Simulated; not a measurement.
Entries from a set of simulations; values are calculated unless marked as measured.

```
! title: Tc of Ni-Cu-Cu-Cu-Ni stack of (111) layers from its phonons
! method: DFT PBE, scalar-relativistic, plane waves, PAW; PAW set soft_1
! program: unnamed code
! settings of one run: cutoff 420 eV, 12×12×1 k-mesh, Methfessel-Paxton occupations, smearing width 0.2 eV, 18×18×1 scattering mesh, 3×3×1 q-mesh, PAW set soft 1
! cost: 7 runs, 44 min in all on 4 threads of Arm Neoverse V2, shared host (the runs of this entry)
! notes: In doubt: the program doubts the meshes or the phonons of the coupling sums (in some of the runs), which bears on λ, Tc and transport values. This run has no spin polarisation, although Ni can carry a moment. Values taken over the cell’s volume include its vacuum. The program’s warnings: eigensolver not converged and symmetry narrowed by fft grid. The structure is a hand-built model. By the run’s own test λ is not converged in the fine mesh: it moves by 11 % between the two finest. The run’s transport test calls it not converged in the mesh; ρ(300 K) moves by 9 % in the component that moves most. [rest of the remark cut]
! meshes: q 3×3×1, k 12×12×1, scattering 18×18×1
! coupling constant λ: 0.155
! log mean phonon energy ħω_log: 20.3 meV
CELL_PARAMETERS angstrom
2.48730 0.00000 0.00000
-1.24365 2.15407 0.00000
0.00000 0.00000 40.47388
ATOMIC_POSITIONS crystal
Ni 0.00000 0.00000 0.13518
Cu 0.33333 0.66667 0.18598
Cu 0.66667 0.33333 0.23888
Cu 0.00000 0.00000 0.29178
Ni 0.33333 0.66667 0.34258
```

[Logs are printed without paths, hosts, clocks, repeated set-up lines and the standing remarks that a program may print on its own settings, such as how far it seeks lower states.]

[Hosts, paths, dates, database ids (printed as entryN), source tags and the programs' standing remarks are cut or masked in the printed files.]
